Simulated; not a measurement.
# B on Ca(111): change of the work function, part 4 of 6

Wanted: Δφ(θ) for B/Ca(111), starting from the fcc site.

Plane-wave DFT, PBE, built-in PAW.

So far, work function, upper face (eV): step 2 (the clean slab) 2.95; step 3 (37 atoms, coverage 0.111 ML, cell 3x3) 2.93.

### 4. The covered slab, k-mesh 5×5×1, coverage 0.25 ML (continued)

Valence density in the ca plane at fractional y = 0.167, with atoms of Ca and B within 0.2 Å of it. It is the smooth field of the valence electrons, not physical close to the nuclei.

Ten steps, logarithmic in the rise over the least value, from '0' (0.0 e/Å³) to '9' (6.4 e/Å³), each cell a mean:
```
12221111111111111112222222222210000000000000
12221111111111111112321111123210000000000000
12221111111111111112221111122210000000000000
11111111112221111111111111111110000000000000
11111111135653111111111111111110000000000000
11111111268885211111111111111110000000000000
11111111379996311111111111111110000000000000
11111111369986211111111111111110000000000000
11111111247764211111111111111110000000000000
11111111123332111111111111111110000000000000
11211111111111111111111111112110000000000000
12221111111111111112221111122210000000000000
12221111111111111112322111222210000000000000
11211111111111111112222222222210000000000000
11111111123432111111222333322110000000000000
11111111247764211111123444432110000000000000
11111111369986211111224444432110000000000000
11111111379996311111234444432110000000000000
11111111268875211111223454432110000000000000
11111111135553111111123344322110000000000000
11111111112221111111222233222110000000000000
```
Columns run along c (16.0 Å, from fractional 0.29 to 0.84 of the cell), rows up along a (7.9 Å). Atoms in or near the plane, at fractional coordinates: Ca at (0.43, 0.17), Ca at (0.43, 0.67), B at (0.59, 0.17).

Electrostatic potential energy in the ca plane at fractional y = 0.167, with atoms of Ca and B within 0.2 Å of it. With pseudopotentials it is smooth inside the atoms' cores, unlike the true potential.

Ten even steps from '0' (-33 eV) to '9' (4 eV), each cell a mean:
```
87788999999999999987788999887788999999999999
87778999999999999987778999877788999999999999
88788999999999999987788999887788999999999999
88889999988788999998889999988889999999999999
99999999864347899999999999999999999999999999
99999998730004799999999999999999999999999999
99999998610002789999999999999999999999999999
99999998620003789999999999999999999999999999
99999999751025899999999999999999999999999999
98889999876678999999899999998899999999999999
88888999998889999988888999888889999999999999
87778999999999999987778999877788999999999999
87778999999999999987778999877788999999999999
88888999998889999988789999988889999999999999
98899999876668899998899999999999999999999999
99999999751025899999999745899999999999999999
99999998620003789999998200599999999999999999
99999998610002789999997000499999999999999999
99999998730004789999998412699999999999999999
99999999864347899999999878999999999999999999
88889999988788999988889999988889999999999999
```
Columns run along c (16.0 Å, from fractional 0.29 to 0.84 of the cell; values clipped at the 3rd and 97th percentile), rows up along a (7.9 Å). Atoms in or near the plane, at fractional coordinates: Ca at (0.43, 0.17), Ca at (0.43, 0.67), B at (0.59, 0.17).

The relaxation took 18 steps and lowered the energy by 2.2 eV; the largest force on the free atoms ends at 0.0035 eV/Å.

By hand: a sheet of dipoles makes a step −p/(ε₀A) in the electron's potential. With e/ε₀ = 180.95 V·Å, p = 0.03949 e·Å and A = 53.93 Å², that is −180.95 × (0.03949) / 53.93 = -0.133 eV, and the two vacuum levels of the run differ by -0.133 eV.

The covered face has 2.87 eV, -0.08 eV against the clean one; the bare back face has moved by +0.02 eV, a measure of how thin the slab is. The added atoms end 1.5 Å under the highest substrate atom on average, so this is no overlayer any more.

### 5. The covered slab, k-mesh 5×5×1, coverage 0.5 ML

System of this step: Ca8B (B/Ca(111)). The cell holds 18 atoms: 16 Ca and 2 B. Cell: a = 7.891 Å, b = 7.891 Å, c = 28.736 Å, α = 90.0°, β = 90.0°, γ = 60.0°. Vacuum lies along c.

Another coverage, to see how the dipoles act on each other as their distance changes.

input.yaml reads:

```yaml
crystal:
  lattice:
    - [7.891311678, 0.0, 0.0]
    - [3.945655839, 6.8340763824, 0.0]
    - [0.0, 0.0, 28.7360512305]
  atoms:
    - { symbol: Ca, position: [0.0, 0.0, 0.3131954327] }
    - { symbol: Ca, position: [0.1666666667, 0.1666666667, 0.4253059825] }
    - { symbol: Ca, position: [0.3333333333, 0.3333333333, 0.5356340962] }
    - { symbol: Ca, position: [0.0, 0.0, 0.643192597] }
    - { symbol: Ca, position: [0.0, 0.5, 0.3131954327] }
    - { symbol: Ca, position: [0.1666666667, 0.6666666667, 0.4253059825] }
    - { symbol: Ca, position: [0.3333333333, 0.8333333333, 0.5356340962] }
    - { symbol: Ca, position: [0.0, 0.5, 0.643192597] }
    - { symbol: Ca, position: [0.5, 0.0, 0.3131954327] }
    - { symbol: Ca, position: [0.6666666667, 0.1666666667, 0.4253059825] }
    - { symbol: Ca, position: [0.8333333333, 0.3333333333, 0.5356340962] }
    - { symbol: Ca, position: [0.5, 0.0, 0.643192597] }
    - { symbol: Ca, position: [0.5, 0.5, 0.3131954327] }
    - { symbol: Ca, position: [0.6666666667, 0.6666666667, 0.4253059825] }
    - { symbol: Ca, position: [0.8333333333, 0.8333333333, 0.5356340962] }
    - { symbol: Ca, position: [0.5, 0.5, 0.643192597] }
    - { symbol: B, position: [0.1666666667, 0.1666666667, 0.6868045673] }
    - { symbol: B, position: [0.6666666667, 0.1666666667, 0.6868045673] }
kpoints:
  mp_grid: { grid: [5, 5, 1] }
hamiltonian:
  xc: pbe
scf:
  occupations: { method: fermi_dirac, width: 0.1 }
  convergence: { dr2_threshold: 1.0e-08 }
efield:
  axis: 3
  dipole_correction: true
  ramp_position: 0.97
  ramp_width: 0.06
relax:
  f_tol: 0.02
  max_steps: 60
  constraints: [{ sites: [0, 1, 4, 5, 8, 9, 12, 13] }]
output:
  bader: true
  dos: { projected: true, e_range: [-8, 4] }
  write_potential: true
  write_density: true
  volumetric_format: npy
```

Launch:

```bash
$ dft run input.yaml --threads 4 --pin off --max-ram 12288MiB --backend cpu --events-out ev --progress --plain --runs-dir out
```

Numbers of over 12 decimals in the logs are rounded to 6 here.

What it wrote:

```text
[...]
Crystal: 18 atoms, lattice volume = 1549.730 Å³
Basis set: ecut = 420 eV, 30307 PW (Γ), exchange–correlation on 108×108×400 points (8 copies of the dense FFT grid, shifted against one another)
Bands: 101, of which v1, the nominal top of the filled ones, is band 83 counted from 1 (82 counted from 0)
Symmetry: 4 space group operations
[...]
7     Ca      0.2777     0.0001     0.2777
[...]
14     Ca      0.5982     0.0001     0.5982
    15     Ca      0.2777     0.0001     0.2777
    16      B     -2.5951     0.0005    -2.5951
    17      B     -2.5950     0.0005    -2.5950
  maxima off the nuclei: 2, with 0.0785 electrons
[...]
charge, to which what the maxima have on the atom's side is counted
  estimated error of the sums over rays = 6.9e-4 e
[key lines of the parts left out:]
SCF converged after 9 iterations
Free energy (F): -29377.175639 eV
Fermi energy:    0.698701 eV
Dipole field:    D = 0.009822 V/Å  (p = 0.084123 e·Å, saw-weighted, corrected)
Work function:   Φ+ = 2.7424 eV   Φ− = 3.0246 eV
```

The job ended after 12 min (4 threads of Arm Neoverse V1, shared host; peak memory 3.7 GiB).

Step by step:

```
step  energy less that of the first step (eV)  largest force component (eV/Å)
   1                                   0.0000                          0.4152
   2                                  -0.1110                          0.2440
   3                                  -0.1637                          0.1838
   4                                  -0.2150                          0.1608
   5                                  -0.3044                          0.3139
   6                                  -0.4920                          0.5637
   7                                  -0.8158                          0.8579
   8                                  -1.2931                          1.1419
   9                                  -1.9080                          1.3376
  10                                  -2.6031                          1.3586
  11                                  -3.2642                          1.1619
  12                                  -3.8471                          0.7531
  13                                  -4.2566                          0.2666
  14                                  -4.3976                          0.1702
  15                                  -4.4439                          0.0258
  16                                  -4.4464                          0.0159
```

Forces are held to the 4 operations that the run works with; a distortion that breaks them can't arise in this run.

The atoms that moved most (Å):

```
atom     dx      dy      dz  length
 B18  0.000  -0.067  -2.654   2.655
 B17  0.000  -0.067  -2.654   2.655
 Ca3  0.000  -0.108   0.172   0.203
Ca11  0.000  -0.108   0.172   0.203
Ca16  0.000  -0.154  -0.027   0.156
 Ca8  0.000  -0.154  -0.027   0.156
 Ca7  0.000   0.070   0.088   0.112
Ca15  0.000   0.070   0.088   0.112
```

Final coordinates:

```xyz
18
Lattice="7.8913 0.0000 0.0000 3.9457 6.8341 0.0000 0.0000 0.0000 28.7361" Properties=species:S:1:pos:R:3
Ca    0.0000    0.0000    9.0000
Ca    1.9728    1.1390   12.2216
Ca    3.9457    2.1696   15.5639
Ca    0.0000   -0.0393   18.4313
Ca    1.9728    3.4170    9.0000
Ca    3.9457    4.5561   12.2216
Ca    5.9185    5.7648   15.4800
Ca    1.9728    3.2635   18.4561
Ca    3.9457    0.0000    9.0000
Ca    5.9185    1.1390   12.2216
Ca    7.8913    2.1696   15.5639
Ca    3.9457   -0.0393   18.4313
Ca    5.9185    3.4170    9.0000
Ca    7.8913    4.5561   12.2216
Ca    9.8641    5.7648   15.4800
Ca    5.9185    3.2635   18.4561
B     1.9728    1.0715   17.0817
B     5.9185    1.0715   17.0817
```

The relaxation took 16 steps and lowered the energy by 4.4 eV; the largest force on the free atoms ends at 0.016 eV/Å.

The covered face has 2.74 eV, -0.21 eV against the clean one; the bare back face has moved by +0.04 eV, a measure of how thin the slab is. The added atoms end 1.4 Å under the highest substrate atom on average, so this is no overlayer any more.

### 6. The covered slab, k-mesh 9×9×1, coverage 1 ML

System of this step: Ca4B (B/Ca(111)). The cell holds 5 atoms: 4 Ca and 1 B. Its edges and angles: a = 3.946 Å, b = 3.946 Å, c = 28.736 Å, α = 90.0°, β = 90.0°, γ = 60.0°. Vacuum lies along c.

Another coverage, to see how the dipoles act on each other as their distance changes.

input.yaml, the sections that differ from step 5:

```yaml
crystal:
  lattice:
    - [3.945655839, 0.0, 0.0]
    - [1.9728279195, 3.4170381912, 0.0]
    - [0.0, 0.0, 28.7360512305]
  atoms:
    - { symbol: Ca, position: [0.0, 0.0, 0.3131954327] }
    - { symbol: Ca, position: [0.3333333333, 0.3333333333, 0.4253059825] }
    - { symbol: Ca, position: [0.6666666667, 0.6666666667, 0.5356340962] }
    - { symbol: Ca, position: [0.0, 0.0, 0.643192597] }
    - { symbol: B, position: [0.3333333333, 0.3333333333, 0.6868045673] }
kpoints:
  mp_grid: { grid: [9, 9, 1] }
relax:
  f_tol: 0.02
  max_steps: 60
  constraints: [{ sites: [0, 1] }]
output:
  bader: true
  write_potential: true
  write_density: true
  volumetric_format: npy
# hamiltonian, scf, efield: as in step 5
```

What it wrote:

```text
[...]
Crystal: 5 atoms, lattice volume = 387.433 Å³
Basis set: ecut = 420 eV, 7681 PW (Γ), exchange–correlation on 54×54×400 points (8 copies of the dense FFT grid, shifted against one another)
Bands: 27, of which v1, the nominal top of the filled ones, is band 22 counted from 1 (21 counted from 0)
Symmetry: 6 space group operations
[...]
- { symbol: Ca, position: [0.666667, 0.666667, 0.535187] }
[...]
- { symbol: B, position: [0.333333, 0.333333, 0.690860] }
--- Bader charges: 5 sites ---
  site symbol  charge [e]  shift [e]
     0     Ca     -0.0761     0.0000
     1     Ca      0.1334     0.0000
     2     Ca     -0.1391     0.0000
     3     Ca      1.0820     0.0002
     4      B     -1.0003     0.0002
  estimated error of the sums over rays = 4.5e-4 e
[key lines of the parts left out:]
SCF converged after 8 iterations
Free energy (F): -7419.235919 eV
Fermi energy:    0.047834 eV
Dipole field:    D = -0.080552 V/Å  (p = -0.172468 e·Å, saw-weighted, corrected)
Work function:   Φ+ = 5.2871 eV   Φ− = 2.9724 eV
```

Wall time 16 s (4 threads); peak memory 0.63 GiB.

Step by step:

```
step  energy less that of the first step (eV)  largest force component (eV/Å)
   1                                   0.0000                          0.1446
   2                                  -0.0060                          0.0412
   3                                  -0.0074                          0.0165
   4                                  -0.0076                          0.0016
```

The run keeps the 6 symmetry operations that it works with, so distortions that break them were not tested.

The atoms that moved most (Å):

```
atom     dx     dy      dz  length
 Ca4  0.000  0.000   0.124   0.124
  B5  0.000  0.000   0.117   0.117
 Ca3  0.000  0.000  -0.013   0.013
```

The relaxed structure:

```xyz
5
Lattice="3.9457 0.0000 0.0000 1.9728 3.4170 0.0000 0.0000 0.0000 28.7361" Properties=species:S:1:pos:R:3
Ca    0.0000    0.0000    9.0000
Ca    1.9728    1.1390   12.2216
Ca    3.9457    2.2780   15.3792
Ca    0.0000    0.0000   18.6072
B     1.9728    1.1390   19.8526
```

The relaxation took 4 steps and lowered the energy by 0.0076 eV; the largest force on the free atoms ends at 0.0016 eV/Å.

The covered face has 5.29 eV, +2.33 eV against the clean one; the bare back face has moved by -0.02 eV, a measure of how thin the slab is.

### 7. Work function against coverage

This step: plane-wave DFT, PBE, built-in PAW; work function against coverage.

The runs are now put side by side.

Numbers from this step:

* work function of the clean face: 2.954 eV
* largest change of the work function: 2.333 eV

Work function of the covered face against coverage:

```
coverage (adsorbates/nm²)  work function of the covered face (eV)
                     0.00                                    2.95
                     0.82                                    2.93
                     1.85                                    2.87
                     3.71                                    2.74
                     7.42                                    5.29
```

The dipole per adsorbate comes from the change of the cell's dipole. Coverage, by row:

```
coverage (1/nm²)  coverage (ML)  work function (eV)  change (eV)  dipole per adsorbate, positive end outwards (debye)  mean height of the added atoms over the highest substrate atom (Å)
           0.824         0.1111               2.927     -0.02677                                                 0.11                                                              -1.442
           1.854           0.25               2.874        -0.08                                                 0.14                                                              -1.469
           3.709            0.5               2.742      -0.2116                                                0.177                                                              -1.374
           7.417              1               5.287        2.333                                               -0.841                                                               1.245
```

### 8. The slab at 0.25 ML, atoms frozen

This step: plane-wave DFT, PBE, built-in PAW.

System of this step: Ca16B (B/Ca(111)). The cell holds 17 atoms: 16 Ca and 1 B. Its edges and angles: a = 7.891 Å, b = 7.891 Å, c = 28.736 Å, α = 90.0°, β = 90.0°, γ = 60.0°. Vacuum lies along c.

To see where the charge goes, the covered slab, the bare substrate and the adsorbate layer are each run at the same frozen positions and on the same grid.

input.yaml reads:

```yaml
crystal:
  lattice:
    - [7.891311678, 0.0, 0.0]
    - [3.945655839, 6.8340763824, 0.0]
    - [0.0, 0.0, 28.7360512305]
  atoms:
    - { symbol: Ca, position: [0.0, 0.0, 0.3131954327] }
    - { symbol: Ca, position: [0.1666666667, 0.1666666667, 0.4253059825] }
    - { symbol: Ca, position: [0.3271629477, 0.3271629477, 0.5391196398] }
    - { symbol: Ca, position: [0.004212366, 0.004212366, 0.6417657891] }
    - { symbol: Ca, position: [0.0, 0.5, 0.3131954327] }
    - { symbol: Ca, position: [0.1666666667, 0.6666666667, 0.4253059825] }
    - { symbol: Ca, position: [0.3271629477, 0.8456741046, 0.5391196398] }
    - { symbol: Ca, position: [0.004212366, 0.4915752681, 0.6417657891] }
    - { symbol: Ca, position: [0.5, 0.0, 0.3131954327] }
    - { symbol: Ca, position: [0.6666666667, 0.1666666667, 0.4253059825] }
    - { symbol: Ca, position: [0.8456741046, 0.3271629477, 0.5391196398] }
    - { symbol: Ca, position: [0.4915752681, 0.004212366, 0.6417657891] }
    - { symbol: Ca, position: [0.5, 0.5, 0.3131954327] }
    - { symbol: Ca, position: [0.6666666667, 0.6666666667, 0.4253059825] }
    - { symbol: Ca, position: [0.8333333333, 0.8333333333, 0.5345052546] }
    - { symbol: Ca, position: [0.5, 0.5, 0.6449712677] }
    - { symbol: B, position: [0.1666666667, 0.1666666667, 0.5938460503] }
kpoints:
  mp_grid: { grid: [5, 5, 1] }
hamiltonian:
  xc: pbe
scf:
  occupations: { method: fermi_dirac, width: 0.1 }
  convergence: { dr2_threshold: 1.0e-08 }
efield:
  axis: 3
  dipole_correction: true
  ramp_position: 0.97
  ramp_width: 0.06
output:
  write_potential: true
  write_density: true
  volumetric_format: npy
```

What it wrote:

```text
[...]
Crystal: 17 atoms, lattice volume = 1549.730 Å³
Basis set: ecut = 420 eV, 30307 PW (Γ)
Bands: 99, of which v1, the nominal top of the filled ones, is band 82 counted from 1 (81 counted from 0)
Symmetry: 6 space group operations
[...]
k-points: 5 of 25 (time reversal used)
[...]
SCF iter   1: F=—  HF=-29222.387421 eV  |F-HF|=—  |Δ(HF+E_count)|=         —  Δρ=2.84e-3  dr2=2.58e0  ethr=1.77e-3  p=0.053 e·Å  D=6.22e-3 V/Å  ΔV_dip=-0.18 eV  dr2_dipole=1.43e-1  V_vac-E_F(+/−)=2.70/2.87 eV  ⟨swp⟩=14.8  Hψ=2851  notcnv=0
[...]
SCF iter  10: F=-29222.272540 eV  HF=-29222.272540 eV  |F-HF|=7.35e-10  |Δ(HF+E_count)|=   1.46e-8  Δρ=2.55e-7  dr2=2.77e-9  ethr=6.13e-12  p=0.039 e·Å  D=4.59e-3 V/Å  ΔV_dip=-0.13 eV  dr2_dipole=5.92e-11  V_vac-E_F(+/−)=2.87/3.01 eV  ⟨swp⟩=7.8  Hψ=1161  notcnv=0
SCF 1 converged in 10 iterations: F = -29222.272540 eV  dr2 = 2.77e-9
[...]
SCF converged after 10 iterations
Free energy (F): -29222.272540 eV
[...]
Internal energy: -29221.577652 eV  (E = F + TS)
E sigma→0 (E₀):  -29221.925096 eV
Entropy (-TS):   -0.694888 eV (-40.876 meV/atom)
Fermi energy:    0.646760 eV
Dipole field:    D = 0.004598 V/Å  (p = 0.039375 e·Å, saw-weighted, corrected)
Work function:   Φ+ = 2.8742 eV   Φ− = 3.0063 eV
[...]
--- Band table (eV; the first three rows and the last of 5) ---
  k-point 0: bands = [... 78 lower, 0.1693, 0.1693, 0.4158, 0.5604, 0.5604, 0.6005, 0.7672, 0.9598, ... 13 higher]
  k-point 1: bands = [... 78 lower, 0.3556, 0.3723, 0.5573, 0.6064, 0.6431, 0.7347, 0.8144, 0.9659, ... 13 higher]
  k-point 2: bands = [... 78 lower, 0.2501, 0.5334, 0.5512, 0.7856, 0.8123, 0.9000, 0.9218, 0.9579, ... 13 higher]
  k-point 4: bands = [... 78 lower, 0.2204, 0.4248, 0.6678, 0.7420, 0.8183, 0.8457, 0.8858, 0.9920, ... 13 higher]
```

It took 33 s on 4 threads; peak memory 3.1 GiB.

This step gave:

```yaml
energy_at_zero_smearing: -29221.9251 eV
work_function_upper_face: 2.874 eV
work_function_lower_face: 3.006 eV
dipole_along_the_normal: 0.03937 e·Å
step_between_the_vacuum_levels: -0.1321 eV
```

The work function of the upper face is 2.87 eV.

### 9. The substrate of the 0.25 ML cell alone

System of this step: B/Ca(111), substrate alone, atoms held. The cell holds 16 atoms: 16 Ca. Its edges and angles: a = 7.891 Å, b = 7.891 Å, c = 28.736 Å, α = 90.0°, β = 90.0°, γ = 60.0°. Vacuum lies along c.

The second part, atoms unmoved.

input.yaml, as its differences from that of step 8:

```diff
@@ -22,3 +22,2 @@
     - { symbol: Ca, position: [0.5, 0.5, 0.6449712677] }
-    - { symbol: B, position: [0.1666666667, 0.1666666667, 0.5938460503] }
 kpoints:
```

What it wrote:

```text
[...]
Crystal: 16 atoms, lattice volume = 1549.730 Å³
Basis set: ecut = 420 eV, 30307 PW (Γ)
Bands: 96, of which v1, the nominal top of the filled ones, is band 80 counted from 1 (79 counted from 0)
Symmetry: 6 space group operations
[...]
k-points: 5 of 25 (time reversal used)
[...]
SCF iter   1: F=—  HF=-29067.011610 eV  |F-HF|=—  |Δ(HF+E_count)|=         —  Δρ=1.97e-3  dr2=2.01e0  ethr=1.77e-3  p=0.005 e·Å  D=5.78e-4 V/Å  ΔV_dip=-0.02 eV  dr2_dipole=3.08e-3  V_vac-E_F(+/−)=2.87/2.89 eV  ⟨swp⟩=18.0  Hψ=6975  notcnv=0
[...]
SCF iter  10: F=-29066.927851 eV  HF=-29066.927851 eV  |F-HF|=2.11e-10  |Δ(HF+E_count)|=   3.03e-9  Δρ=8.28e-8  dr2=4.88e-10  ethr=6.25e-12  p=0.018 e·Å  D=2.15e-3 V/Å  ΔV_dip=-0.06 eV  dr2_dipole=7.29e-12  V_vac-E_F(+/−)=2.94/3.00 eV  ⟨swp⟩=16.0  Hψ=1680  notcnv=0
SCF 1 converged in 10 iterations: F = -29066.927851 eV  dr2 = 4.88e-10
[...]
SCF converged after 10 iterations
Free energy (F): -29066.927851 eV
[...]
Internal energy: -29066.219756 eV  (E = F + TS)
E sigma→0 (E₀):  -29066.573803 eV
Entropy (-TS):   -0.708095 eV (-44.256 meV/atom)
Fermi energy:    0.598673 eV
Dipole field:    D = 0.002155 V/Å  (p = 0.018460 e·Å, saw-weighted, corrected)
Work function:   Φ+ = 2.9380 eV   Φ− = 3.0000 eV
[...]
--- Band table (eV; the first three rows and the last of 5) ---
  k-point 0: bands = [... 76 lower, -0.0186, 0.0700, 0.0888, 0.0888, 0.5467, 0.5570, 0.5570, 0.6007, ... 28 higher]
  k-point 1: bands = [... 76 lower, 0.1763, 0.3091, 0.3119, 0.5274, 0.5869, 0.6274, 0.6369, 0.6925, ... 28 higher]
  k-point 2: bands = [... 76 lower, 0.2105, 0.2141, 0.6807, 0.7480, 0.7656, 0.8239, 0.8632, 0.8689, ... 28 higher]
  k-point 4: bands = [... 76 lower, 0.2753, 0.4265, 0.5841, 0.6266, 0.7632, 0.7970, 0.8066, 0.9261, ... 28 higher]
```

Elapsed: 44 s, on 4 threads; peak memory 3.4 GiB.

Numbers from this step:

```
energy at zero smearing        : -29066.5738 eV
work function, upper face      : 2.938 eV
work function, lower face      : 3.000 eV
dipole along the normal        : 0.01846 e·Å
step between the vacuum levels : -0.06193 eV
```

The work function of the upper face is 2.94 eV.

[end of part 4 of 6]

[Logs are printed without paths, hosts, clocks, repeated set-up lines and the standing remarks that a program may print on its own settings, such as how far it seeks lower states.]

[Hosts, paths, dates, database ids (printed as entryN), source tags and the programs' standing remarks are cut or masked in the printed files.]

[Maps of the electrostatic potential energy from the program leave out the sawtooth potential of an applied field or a dipole correction, so their vacuum need not be flat; planar profiles and work functions include it.]
